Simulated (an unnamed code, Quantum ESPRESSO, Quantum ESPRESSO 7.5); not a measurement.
## Complex bands of LiBr, rock salt type, lattice constant set to 5.51 Å

Wanted: the complex band structure of LiBr, rock salt type, lattice constant set to 5.51 Å, as for a tunnel barrier.

Calculated with Quantum ESPRESSO 7.5; plane-wave DFT, PBE, GBRV ultrasoft pseudopotentials (cross-check by the unnamed code with PAW datasets).

Most raw output is cut from this account.

The structure was built from a prototype and need not be the compound's stable phase.

## Step 1: The starting structure

Symmetry: Fm-3m, No. 225, cubic system. The conventional cell has a = 5.510 Å, b = 5.510 Å, c = 5.510 Å, α = 90.00°, β = 90.00°, γ = 90.00°. Nearest to Li lie 6 Br at 2.75 Å. Nearest to Br lie 6 Li at 2.75 Å. Farther neighbours and most contacts between anions are not listed.

## Step 2: SCF with pw.x

pwcond needs a cell whose third axis lies along the current and stands perpendicular to the other two.

scf.in reads:

```
&control
  prefix = 'scf'
  outdir = './out'
  pseudo_dir = './pseudo'
  calculation = 'scf'
  tprnfor = .true.
/
&system
  ibrav = 0
  nat = 4
  ntyp = 2
  ecutwfc = 40
  ecutrho = 200
  occupations = 'fixed'
  nbnd = 14
/
&electrons
  conv_thr = 1e-09
  mixing_beta = 0.6
  electron_maxstep = 120
/
ATOMIC_SPECIES
  Li  6.9400  li_pbe_v1.4.uspp.F.UPF
  Br  79.9040  br_pbe_v1.4.uspp.F.UPF
CELL_PARAMETERS angstrom
  3.89615836433788 0.00000000000000 0.00000000000000
  0.00000000000000 3.89615836433788 0.00000000000000
  0.00000000000000 0.00000000000000 5.51000000000000
ATOMIC_POSITIONS crystal
  Li  0.000000000000 0.000000000000 0.000000000000
  Br  0.500000000000 0.500000000000 0.000000000000
  Li  0.500000000000 0.500000000000 0.500000000000
  Br  0.000000000000 0.000000000000 0.500000000000
K_POINTS automatic
  6 6 6 0 0 0
```

On the command line:

```
$ OMP_NUM_THREADS=1 mpirun -n 2 pw.x -nk 2 -in scf.in > scf.out
```

This step gave:

```
free energy                          : -1674.7608 eV
valence top, on the run's zero       : 1.957 eV
conduction bottom, on the run's zero : 6.868 eV
gap by band count                    : 4.911 eV
```

The run needed 8 iterations to bring the estimated error under 1e-09 Ry.

## Step 3: Complex band structure

ikind = 0 solves one period of the crystal for all kz, real and complex, at each energy and k across. ewind and epsproj trim the two-dimensional plane-wave basis; nz1 sets the subslabs.

cbs.in reads:

```
&inputcond
  outdir = './out'
  prefixl = 'scf'
  band_file = 'cbs'
  ikind = 0
  ewind = 4.0
  epsproj = 1e-05
  nz1 = 7
  energy0 = 6.9
  denergy = -0.23
/
4
  0.00000000 0.00000000 1.00000000
  0.50000000 0.00000000 1.00000000
  0.50000000 0.50000000 1.00000000
  0.25000000 0.00000000 1.00000000
40
```

On the command line:

```
$ OMP_NUM_THREADS=1 mpirun -n 2 pwcond.x -in cbs.in > cbs.out
```

Read from the output:

```
peak of the smallest κ at the zone centre : 0.367 Å⁻¹
energy of the peak at the zone centre     : 2.07 eV
peak of the smallest κ at (1/2, 0)        : 0.385 Å⁻¹
peak of the smallest κ at (1/2, 1/2)      : 0.522 Å⁻¹
peak of the smallest κ at (1/4, 0)        : 0.438 Å⁻¹
```

K across = (0, 0) in the cell's reciprocal vectors; values within 0.0025 1/Å of each other count once, columns are sorted by size at each energy, a dash where no further value was kept. The Im kz of the slowest decaying states by energy, zero at the highest filled level of the SCF mesh:

```
energy (eV)  decay 1 (Å⁻¹)  decay 2 (Å⁻¹)  decay 3 (Å⁻¹)
      -2.07          0.668           1.44           1.58
      -1.84          0.588           1.43           1.56
      -1.61          0.491           1.41           1.54
      -1.38          0.361           1.39           1.52
      -1.15          0.101           1.38           1.50
      -0.92           1.36           1.48           1.71
      -0.69           1.34           1.46           1.69
      -0.46           1.33           1.44           1.68
      -0.23           1.31           1.41           1.66
       0.00           0.03          0.048           1.30
       0.46          0.231          0.393           1.26
       0.69          0.273          0.463           1.25
       0.92          0.303          0.516           1.23
       1.15          0.326          0.558           1.22
       1.38          0.343          0.592            1.2
       1.61          0.355          0.621           1.18
       1.84          0.363          0.645           1.17
       2.07          0.367          0.665           1.15
       2.30          0.367          0.683           1.14
       2.53          0.364          0.698           1.12
       2.76          0.359          0.711           1.09
       2.99           0.35          0.722           1.06
       3.22          0.337          0.732           1.03
       3.45          0.322           0.74           1.00
       3.68          0.303          0.747          0.973
       3.91          0.279          0.753          0.941
       4.14           0.25          0.758          0.856
       4.37          0.213          0.763          0.779
       4.83          0.085          0.646           0.77
       5.06          0.581          0.756          0.773
       5.29          0.514          0.713          0.776
       5.52          0.442          0.668           0.78
       5.75          0.361          0.618          0.785
       5.98          0.259          0.565          0.792
       6.21          0.072          0.505          0.806
       6.44          0.437          0.852           1.24
       6.67          0.356          0.833           1.25
       6.90           0.25          0.813           1.25
```

K across = (0, 0) in the cell's reciprocal vectors. Re kz of states that move upwards against energy, zero at the highest filled level of the SCF mesh:

| energy (eV) | channel 1 (Å⁻¹) | channel 2 (Å⁻¹) | channel 3 (Å⁻¹) |
| --- | --- | --- | --- |
| -2.07 | 0.433 | - | - |
| -1.84 | 0.501 | - | - |
| -1.38 | -0.516 | - | - |
| -1.15 | -0.455 | - | - |
| -0.92 | -0.394 | 0.349 | 0.349 |
| -0.46 | -0.470 | -0.470 | -0.260 |
| -0.23 | -0.312 | -0.312 | -0.177 |
| 0.00 | - | - | - |
| 0.46 | - | - | - |
| 0.69 | - | - | - |
| 0.92 | - | - | - |
| 1.38 | - | - | - |
| 1.61 | - | - | - |
| 1.84 | - | - | - |
| 2.30 | - | - | - |
| 2.53 | - | - | - |
| 2.99 | - | - | - |
| 3.22 | - | - | - |
| 3.45 | - | - | - |
| 3.91 | - | - | - |
| 4.14 | - | - | - |
| 4.37 | - | - | - |
| 4.83 | - | - | - |
| 5.06 | 0.118 | - | - |
| 5.29 | 0.191 | - | - |
| 5.75 | 0.294 | - | - |
| 5.98 | 0.337 | - | - |
| 6.21 | 0.377 | - | - |
| 6.67 | 0.342 | 0.456 | - |
| 6.90 | 0.427 | 0.499 | - |

K across = (1/2, 0) in the cell's reciprocal vectors; values within 0.0025 1/Å of each other count once, columns are sorted by size at each energy, a dash where no further value was kept. Im kz of the slowest decaying states against energy, zero at the highest filled level of the SCF mesh:

| energy (eV) | decay 1 (Å⁻¹) | decay 2 (Å⁻¹) | decay 3 (Å⁻¹) |
| --- | --- | --- | --- |
| -2.07 | 0.081 | 1.15 | 1.43 |
| -1.61 | 0.086 | 1.06 | 1.41 |
| -1.15 | 0.95 | 1.38 | 2.11 |
| -0.69 | 0.781 | 1.36 | 2.08 |
| -0.46 | 0.615 | 1.35 | 2.06 |
| 0.00 | 0.179 | 0.657 | 1.32 |
| 0.46 | 0.275 | 0.799 | 1.30 |
| 0.92 | 0.327 | 0.85 | 1.27 |
| 1.38 | 0.359 | 0.871 | 1.24 |
| 1.84 | 0.377 | 0.876 | 1.21 |
| 2.30 | 0.385 | 0.871 | 1.18 |
| 2.53 | 0.385 | 0.866 | 1.17 |
| 2.99 | 0.38 | 0.85 | 1.13 |
| 3.45 | 0.366 | 0.829 | 1.10 |
| 3.91 | 0.343 | 0.803 | 1.06 |
| 4.37 | 0.309 | 0.773 | 1.03 |
| 4.83 | 0.258 | 0.737 | 0.989 |
| 5.29 | 0.176 | 0.696 | 0.949 |
| 5.52 | 0.099 | 0.673 | 0.927 |
| 5.98 | 0.623 | 0.882 | 1.58 |
| 6.44 | 0.563 | 0.83 | 1.54 |
| 6.90 | 0.492 | 0.767 | 1.50 |

K across = (1/2, 1/2) in the cell's reciprocal vectors; values within 0.0025 1/Å of each other count once, columns are sorted by size at each energy, a dash where no further value was kept. The Im kz of the slowest decaying states by energy, zero at the highest filled level of the SCF mesh:

```
energy (eV)  decay 1 (Å⁻¹)  decay 2 (Å⁻¹)  decay 3 (Å⁻¹)
      -2.07           1.13           1.60           1.96
      -1.84           1.15           1.51           1.94
      -1.61           1.28           1.93              -
      -1.38           1.21           1.91              -
      -1.15          0.549           1.34           1.90
      -0.92          0.207          0.863           1.47
      -0.69          0.288          0.906           1.53
      -0.46          0.343          0.915           1.57
      -0.23          0.384          0.912           1.60
       0.00          0.415          0.905           1.62
       0.46          0.461          0.883           1.65
       0.69          0.478           0.87           1.66
       0.92          0.491          0.856           1.66
       1.15          0.501           0.84           1.67
       1.38          0.509          0.824           1.67
       1.61          0.515          0.807           1.67
       1.84          0.519          0.789           1.67
       2.07          0.521           0.77           1.66
       2.30          0.522          0.751           1.64
       2.53          0.521           0.73           1.62
       2.76          0.519          0.709           1.60
       2.99          0.515          0.687           1.58
       3.22           0.51          0.664           1.56
       3.45          0.504          0.639           1.54
       3.68          0.496          0.614           1.52
       3.91          0.487          0.587           1.50
       4.14          0.476          0.558           1.48
       4.37          0.464          0.528           1.46
       4.83          0.436           0.46           1.41
       5.06          0.419          0.422           1.39
       5.29          0.379            0.4           1.37
       5.52           0.33          0.379           1.35
       5.75          0.272          0.355           1.32
       5.98          0.197          0.328           1.30
       6.21          0.056          0.297           1.27
       6.44           0.26           1.25           1.55
       6.67          0.214           1.23           1.54
       6.90          0.152           1.20           1.53
```

K across = (1/4, 0) in the cell's reciprocal vectors; values within 0.0025 1/Å of each other count once, columns are sorted by size at each energy, a dash where no further value was kept. Table of Im kz of the slowest decaying states by energy, zero at the highest filled level of the SCF mesh:

| energy (eV) | decay 1 (Å⁻¹) | decay 2 (Å⁻¹) | decay 3 (Å⁻¹) |
| --- | --- | --- | --- |
| -2.07 | 0.151 | 0.796 | 1.44 |
| -1.84 | 0.027 | 0.73 | 1.43 |
| -1.61 | 0.651 | 1.42 | 1.50 |
| -1.38 | 0.556 | 1.40 | 1.48 |
| -1.15 | 0.428 | 1.39 | 1.46 |
| -0.92 | 0.111 | 0.208 | 1.38 |
| -0.69 | 0.123 | 1.37 | 1.41 |
| -0.46 | 0.064 | 1.35 | 1.38 |
| -0.23 | 1.34 | 1.36 | 1.62 |
| 0.00 | 0.083 | 0.15 | 1.33 |
| 0.46 | 0.287 | 0.482 | 1.27 |
| 0.69 | 0.325 | 0.57 | 1.24 |
| 0.92 | 0.354 | 0.64 | 1.21 |
| 1.15 | 0.377 | 0.7 | 1.17 |
| 1.38 | 0.395 | 0.757 | 1.13 |
| 1.61 | 0.409 | 0.816 | 1.08 |
| 1.84 | 0.42 | 0.903 | 0.99 |
| 2.07 | 0.428 | 0.946 | 1.20 |
| 2.30 | 0.433 | 0.942 | 1.19 |
| 2.53 | 0.437 | 0.938 | 1.17 |
| 2.76 | 0.438 | 0.931 | 1.15 |
| 2.99 | 0.436 | 0.924 | 1.14 |
| 3.22 | 0.433 | 0.915 | 1.12 |
| 3.45 | 0.428 | 0.905 | 1.11 |
| 3.68 | 0.421 | 0.894 | 1.09 |
| 3.91 | 0.411 | 0.882 | 1.07 |
| 4.14 | 0.399 | 0.869 | 1.06 |
| 4.37 | 0.384 | 0.855 | 1.05 |
| 4.83 | 0.345 | 0.824 | 0.955 |
| 5.06 | 0.319 | 0.807 | 0.845 |
| 5.29 | 0.286 | 0.756 | 0.79 |
| 5.52 | 0.243 | 0.673 | 0.771 |
| 5.75 | 0.177 | 0.591 | 0.751 |
| 5.98 | 0.505 | 0.729 | 1.07 |
| 6.21 | 0.161 | 0.407 | 0.707 |
| 6.44 | 0.226 | 0.28 | 0.683 |
| 6.67 | 0.258 | 0.658 | 0.933 |
| 6.90 | 0.071 | 0.275 | 0.631 |

## Step 4: Complex bands with pwcond.x, with epsproj = 0.01

How much does a setting matter? One run is repeated with a change.

cbs.w.in is the input of step 3 with these lines changed:

```diff
@@ -3,6 +3,6 @@
   prefixl = 'scf'
-  band_file = 'cbs'
+  band_file = 'cbs.w'
   ikind = 0
   ewind = 4.0
-  epsproj = 1e-05
+  epsproj = 0.01
   nz1 = 7
```

On the command line:

```
$ OMP_NUM_THREADS=1 mpirun -n 2 pwcond.x -in cbs.w.in > cbs.w.out
```

The changed values were drawn from a wide range, not chosen for quality; the comparison shows what they did here together.

Beside the run it was changed from:

```csv
quantity,this run,unchanged run,difference
peak of the smallest κ at the zone centre (Å⁻¹),0.368,0.367,0.0010
"peak of the smallest κ at (1/2, 0) (Å⁻¹)",0.383,0.385,-0.0020
"peak of the smallest κ at (1/2, 1/2) (Å⁻¹)",0.522,0.522,0
```

The physical values in this table move by up to 0.52 %.

## Step 5: Cross-check with the unnamed code

As a check, the same structure is run in the unnamed code.

Level of this step: plane-wave DFT, PBE, unnamed-code PAW (unnamed code).

input.yaml reads:

```yaml
crystal:
  lattice:
    - [3.8961583643, 0.0, 0.0]
    - [0.0, 3.8961583643, 0.0]
    - [0.0, 0.0, 5.51]
  atoms:
    - { symbol: Li, position: [0.0, 0.0, 0.0] }
    - { symbol: Br, position: [0.5, 0.5, 0.0] }
    - { symbol: Li, position: [0.5, 0.5, 0.5] }
    - { symbol: Br, position: [0.0, 0.0, 0.5] }
kpoints:
  mp_grid: { grid: [6, 6, 6] }
hamiltonian:
  xc: pbe
scf:
  occupations: { method: fixed }
  convergence: { dr2_threshold: 1.0e-09 }
output:
  transmission:
    leads: [[0, 0]]
    kpoints: [[0, 0], [0.5, 0], [0.5, 0.5], [0.25, 0]]
    e_range: [-2.07, 6.9]
    de: 0.23
```

On the command line:

```
$ dft run input.yaml --threads 2 --pin off --max-ram 4096MiB --backend cpu --events-out ev --progress --plain --runs-dir out
```

The job ended after 24 s (2 threads; peak memory 0.4 GiB; 32 s of CPU time).

Read from the output:

```
free energy                                      : -5981.9187 eV
gap by band count                                : 4.912 eV
symmetry operations                              : 32
slowest decay at the grid energy nearest mid-gap : 0.3642 Å⁻¹
peak of the smallest κ at the zone centre        : 0.3669 Å⁻¹
energy of the peak at the zone centre            : 2.3 eV
peak of the smallest κ at (1/2, 0)               : 0.3850 Å⁻¹
peak of the smallest κ at (1/2, 1/2)             : 0.5221 Å⁻¹
peak of the smallest κ at (1/4, 0)               : 0.4374 Å⁻¹
valence top, on the run's zero                   : 2.004 eV
```

K across = (0, 0) in the cell's reciprocal vectors; values within 0.0025 1/Å of each other count once, columns are sorted by size at each energy, a dash where no further value was kept. Im kz of the slowest decaying states against energy, zero at the highest filled level of the SCF mesh:

| energy (eV) | decay 1 (Å⁻¹) | decay 2 (Å⁻¹) | decay 3 (Å⁻¹) |
| --- | --- | --- | --- |
| -2.07 | 0.667 | 1.44 | - |
| -1.84 | 0.588 | 1.43 | - |
| -1.61 | 0.491 | 1.41 | - |
| -1.38 | 0.360 | 1.40 | - |
| -1.15 | 0.1 | 1.38 | - |
| -0.92 | 1.36 | 1.48 | - |
| -0.69 | 1.35 | 1.46 | - |
| -0.46 | 1.33 | 1.44 | - |
| -0.23 | 1.31 | 1.42 | - |
| 0.00 | 0.0269 | 0.0458 | 1.30 |
| 0.46 | 0.231 | 0.393 | 1.27 |
| 0.69 | 0.273 | 0.462 | 1.25 |
| 0.92 | 0.303 | 0.515 | 1.23 |
| 1.15 | 0.326 | 0.557 | 1.22 |
| 1.38 | 0.343 | 0.592 | 1.20 |
| 1.61 | 0.355 | 0.621 | 1.19 |
| 1.84 | 0.362 | 0.645 | 1.17 |
| 2.07 | 0.366 | 0.665 | 1.15 |
| 2.30 | 0.367 | 0.683 | 1.14 |
| 2.53 | 0.364 | 0.698 | 1.12 |
| 2.76 | 0.358 | 0.711 | 1.10 |
| 2.99 | 0.349 | 0.722 | 1.07 |
| 3.22 | 0.337 | 0.732 | 1.04 |
| 3.45 | 0.322 | 0.740 | 1.01 |
| 3.68 | 0.303 | 0.747 | 0.974 |
| 3.91 | 0.279 | 0.753 | 0.942 |
| 4.14 | 0.250 | 0.758 | 0.855 |
| 4.37 | 0.213 | 0.763 | 0.778 |
| 4.83 | 0.0858 | 0.645 | 0.770 |
| 5.06 | 0.581 | 0.757 | 0.773 |
| 5.29 | 0.514 | 0.714 | 0.776 |
| 5.52 | 0.442 | 0.668 | 0.780 |
| 5.75 | 0.360 | 0.619 | 0.785 |
| 5.98 | 0.258 | 0.565 | 0.793 |
| 6.21 | 0.0685 | 0.505 | 0.807 |
| 6.44 | 0.437 | 0.851 | 1.24 |
| 6.67 | 0.356 | 0.832 | 1.24 |
| 6.90 | 0.249 | 0.812 | 1.24 |

K across = (0, 0) in the cell's reciprocal vectors. Re kz of states that move upwards against energy, zero at the highest filled level of the SCF mesh:

```csv
energy (eV),channel 1 (Å⁻¹),channel 2 (Å⁻¹),channel 3 (Å⁻¹)
-2.07,0.433,-,-
-1.84,0.500,-,-
-1.61,0.564,-,-
-1.38,-0.516,-,-
-1.15,-0.455,-,-
-0.92,-0.394,0.349,0.349
-0.69,-0.330,0.521,0.521
-0.46,-0.470,-0.470,-0.261
-0.23,-0.312,-0.312,-0.177
0.00,-,-,-
0.46,-,-,-
0.69,-,-,-
0.92,-,-,-
1.15,-,-,-
1.38,-,-,-
1.61,-,-,-
1.84,-,-,-
2.07,-,-,-
2.30,-,-,-
2.53,-,-,-
2.76,-,-,-
2.99,-,-,-
3.22,-,-,-
3.45,-,-,-
3.68,-,-,-
3.91,-,-,-
4.14,-,-,-
4.37,-,-,-
4.83,-,-,-
5.06,0.118,-,-
5.29,0.191,-,-
5.52,0.246,-,-
5.75,0.293,-,-
5.98,0.336,-,-
6.21,0.377,-,-
6.44,0.237,0.416,-
6.67,0.343,0.456,-
6.90,0.428,0.499,-
```

K across = (1/2, 0) in the cell's reciprocal vectors; values within 0.0025 1/Å of each other count once, columns are sorted by size at each energy, a dash where no further value was kept. Im kz of the slowest decaying states against energy, zero at the highest filled level of the SCF mesh:

```csv
energy (eV),decay 1 (Å⁻¹),decay 2 (Å⁻¹),decay 3 (Å⁻¹)
-2.07,0.0817,1.15,1.43
-1.61,0.0859,1.06,1.41
-1.15,0.951,1.39,-
-0.69,0.781,1.36,-
-0.46,0.616,1.35,-
0.00,0.179,0.658,1.33
0.46,0.275,0.799,1.30
0.92,0.327,0.851,1.27
1.38,0.359,0.872,1.24
1.84,0.377,0.877,1.21
2.30,0.385,0.872,1.18
2.53,0.385,0.867,1.17
2.99,0.380,0.851,1.14
3.45,0.366,0.830,1.10
3.91,0.343,0.804,1.07
4.37,0.309,0.773,1.03
4.83,0.258,0.738,0.994
5.29,0.176,0.697,0.954
5.52,0.0991,0.674,0.933
5.98,0.623,0.887,-
6.44,0.564,0.836,-
6.90,0.492,0.775,1.50
```

K across = (1/2, 1/2) in the cell's reciprocal vectors; values within 0.0025 1/Å of each other count once, columns are sorted by size at each energy, a dash where no further value was kept. Table of Im kz of the slowest decaying states by energy, zero at the highest filled level of the SCF mesh:

```csv
energy (eV),decay 1 (Å⁻¹),decay 2 (Å⁻¹),decay 3 (Å⁻¹)
-2.07,1.13,-,-
-1.84,1.15,-,-
-1.38,1.22,-,-
-1.15,0.540,1.37,-
-0.92,0.207,0.858,1.50
-0.46,0.343,0.913,-
-0.23,0.384,0.911,-
0.00,0.416,0.904,-
0.46,0.461,0.883,-
0.69,0.478,0.870,-
0.92,0.491,0.855,-
1.38,0.510,0.824,-
1.61,0.515,0.807,-
1.84,0.519,0.789,-
2.30,0.522,0.751,-
2.53,0.521,0.730,-
2.99,0.515,0.687,-
3.22,0.510,0.664,-
3.45,0.504,0.639,-
3.91,0.487,0.587,1.50
4.14,0.476,0.558,1.48
4.37,0.464,0.528,1.45
4.83,0.436,0.460,1.41
5.06,0.419,1.39,-
5.29,0.378,0.400,1.37
5.75,0.271,0.355,1.32
5.98,0.196,0.328,1.30
6.21,0.0526,0.296,1.27
6.67,0.214,1.22,-
6.90,0.151,1.20,-
```

K across = (1/4, 0) in the cell's reciprocal vectors; values within 0.0025 1/Å of each other count once, columns are sorted by size at each energy, a dash where no further value was kept. Im kz of the slowest decaying states against energy, zero at the highest filled level of the SCF mesh:

```csv
energy (eV),decay 1 (Å⁻¹),decay 2 (Å⁻¹),decay 3 (Å⁻¹)
-2.07,0.151,0.796,1.44
-1.84,0.0250,0.729,1.43
-1.61,0.651,1.42,-
-1.38,0.556,1.41,1.48
-1.15,0.428,1.39,1.46
-0.92,0.112,0.208,1.38
-0.69,0.123,1.37,1.41
-0.46,0.0650,1.36,1.38
-0.23,1.34,1.36,-
0.00,0.0808,0.149,1.33
0.46,0.287,0.481,1.27
0.69,0.325,0.569,1.24
0.92,0.354,0.639,1.21
1.15,0.377,0.700,1.17
1.38,0.395,0.756,1.13
1.61,0.409,0.814,1.08
1.84,0.420,0.899,0.996
2.07,0.428,0.946,1.20
2.30,0.433,0.943,1.19
2.53,0.436,0.938,1.17
2.76,0.437,0.932,1.16
2.99,0.436,0.924,1.14
3.22,0.433,0.915,1.12
3.45,0.428,0.905,1.11
3.68,0.420,0.895,1.09
3.91,0.411,0.883,1.08
4.14,0.399,0.870,1.06
4.37,0.384,0.856,1.05
4.83,0.345,0.825,0.949
5.06,0.319,0.808,0.842
5.29,0.286,0.753,0.790
5.52,0.243,0.671,0.771
5.75,0.178,0.590,0.751
5.98,0.504,0.730,1.07
6.21,0.160,0.406,0.707
6.44,0.226,0.278,0.683
6.67,0.257,0.658,0.932
6.90,0.0719,0.275,0.631
```

## Step 6: By hand

T falls as exp(−2κd). With κ = 0.365 1/Å, 10 Å of barrier pass exp(−2 × 0.365 × 10) = 6.8e-4 of that channel, interfaces aside.

## Step 7: What came out

```
gap on the SCF mesh                                                  : 4.91 eV
smallest κ at mid-gap among the four k points, at the zone centre    : 0.365 Å⁻¹
peak of the smallest κ in the stop band at the zone centre           : 0.367 Å⁻¹
peak of the smallest κ in the stop band at (1/2, 0)                  : 0.385 Å⁻¹
peak of the smallest κ in the stop band at (1/2, 1/2)                : 0.522 Å⁻¹
peak of the smallest κ in the stop band at (1/4, 0)                  : 0.438 Å⁻¹
energy of the peak at the zone centre, over the highest filled level : 2.07 eV
peak at the zone centre by unnamed                                   : 0.367 Å⁻¹
```

With a gap of 4.91 eV on the mesh, the smallest κ at mid-gap among the four k points, at the zone centre is 0.365 Å⁻¹ (PBE, GBRV ultrasoft). For a barrier with the Fermi level at mid-gap the slowest state found, at the zone centre, loses a factor of ten in probability every 3.2 Å or so. Stop bands away from the zone centre are mostly wider than the gap, so their peaks can lie above the conduction bottom. At the zone centre pwcond's peak is 0.367 and the unnamed code's 0.367 1/Å, 0 % apart. The cell is the a/√2 one, turned by 45°, with two primitive cells, so X along [001] folds onto kz = 0. A semilocal gap is too small, often by a third to a half and by more in narrow-gap crystals, so real barriers decay faster. Spin-orbit coupling is left out; depending on the atoms that carry the levels of interest, it can split and shift them by tens to hundreds of meV.

[Logs are printed without paths, hosts, clocks, repeated set-up lines and the standing remarks that a program may print on its own settings, such as how far it seeks lower states.]

[Hosts, paths, dates, database ids (printed as entryN), source tags and the programs' standing remarks are cut or masked in the printed files.]

[Maps of the electrostatic potential energy from the unnamed code leave out the sawtooth potential of an applied field or a dipole correction, so their vacuum need not be flat; planar profiles and work functions include it.]
